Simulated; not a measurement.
# TiIn2 (built on the sites of a database entry of HfB2), mode at q = (0, -0.5, 0.25) of 77.8i cm⁻¹, pattern of space group no. 74: energy from the parent against largest atomic shift, fitted and tested on a withheld row

System: TiIn2 (built on the sites of a database entry of HfB2), mode at q = (0, -0.5, 0.25) of 77.8i cm⁻¹, pattern of space group no. 74, 4 Ti and 8 In in the cell. Cell as run: a = 4.861, b = 7.667, c = 7.667 Å, angles 101.3, 71.5, 71.5°, 12 atoms. From the study “What TiIn2 (built on the sites of a database entry of HfB2) distorts into”.

Method: DFT PBEsol, scalar-relativistic, plane waves, PAW. Settings shared by all rows: cutoff 420 eV, Methfessel-Paxton occupations, smearing width 0.15 eV. How so shallow a well moves with the k mesh was not tested. Each path keeps the symmetry of its pattern, so a lower phase may lie along a pattern not tried. The starting cell was built on a prototype and not taken from a measurement, so the phase need not exist.

Computed values, one withheld:

| largest atomic shift (Å) | energy from the parent (meV/atom) |
| --- | --- |
| 0 | 0.00 |
| 0.04 | -0.21 |
| 0.08 | -0.70 |
| 0.14 | ? |
| 0.22 | 2.79 |
| 0.32 | 18.22 |

Q: What energy from the parent should the row at largest atomic shift = 0.14 Å hold? Fit a suitable law to the other rows.

**Law.** Measured from the parent, where it is zero, the energy is expanded in even powers of the amplitude, as for a mode whose two signs are alike. In symbols, E = c2 u² + c4 u⁴ + c6 u⁶, with energy from the parent in meV/atom.

**Fit.** Least squares on 4 rows gives c2 = -140.361, c4 = 4971.83 and c6 = -18198.4.

| largest atomic shift (Å) | computed | fit | computed − fit |
| --- | --- | --- | --- |
| 0.04 | -0.21 | -0.212 | 0.002 |
| 0.08 | -0.70 | -0.699 | -0.001 |
| 0.22 | 2.79 | 2.790 | 0.000 |
| 0.32 | 18.22 | 18.220 | 0.000 |

The quadratic term is negative, so the parent is unstable along this mode; the fit's minimum lies at u = 0.124 Å, 1.05 meV/atom down.

**Prediction.** At largest atomic shift = 0.14 Å the law predicts -0.978 meV/atom. The computed value is -0.91 meV/atom, 0.068 above the prediction. The row lies between fitted rows, so this is an interpolation.

Measured cost of this study's runs, whether or not they are used above (PBEsol, TiIn2, cutoff 420 eV):

| run | atoms | k-mesh | q-mesh | hardware | runs | wall time |
| --- | --- | --- | --- | --- | --- | --- |
| SCF | 3 | 6×6×6 | – | 8 threads of Arm Neoverse N1, shared host | 1 | 3 s |
| cell relaxation | 3 | 6×6×6 | – | 8 threads of Arm Neoverse N1, overloaded host | 1 | 52 s |
| cell relaxation | 3 | 9×9×12 | – | 8 threads of Arm Neoverse N1, overloaded host | 1 | 34 s |
| cell relaxation | 3 | 10×10×12 | – | 8 threads of Arm Neoverse N1, overloaded host | 1 | 33 s |
| DFPT phonons | 3 | 10×10×12 | – | 8 threads of Arm Neoverse N1, overloaded host | 1 | 2.1 min |
| DFPT phonons | 3 | 10×10×12 | 2×2×4 | 8 threads of Arm Neoverse N1, shared host | 1 | 8.4 min |
| SCF | 6 | 10×6×4 | – | 8 threads of Arm Neoverse N1, overloaded host | 4 | 12 to 15 s each |
| SCF | 6 | 10×6×4 | – | 8 threads of Arm Neoverse N1, shared host | 3 | 9 to 9.7 s each |
| cell relaxation | 6 | 10×6×4 | – | 8 threads of Arm Neoverse N1, shared host | 1 | 2.8 min |
| cell relaxation | 6 | 4×10×6 | – | 8 threads of Arm Neoverse N1, shared host | 1 | 38 s |
| DFPT phonons | 6 | 4×10×6 | – | 8 threads of Arm Neoverse N1, shared host | 1 | 2.2 min |
| SCF | 12 | 8×8×8 | – | 8 threads of Arm Neoverse N1, shared host | 6 | 26 to 29 s each |

[Hosts, paths, dates, database ids (printed as entryN), source tags and the programs' standing remarks are cut or masked in the printed files.]
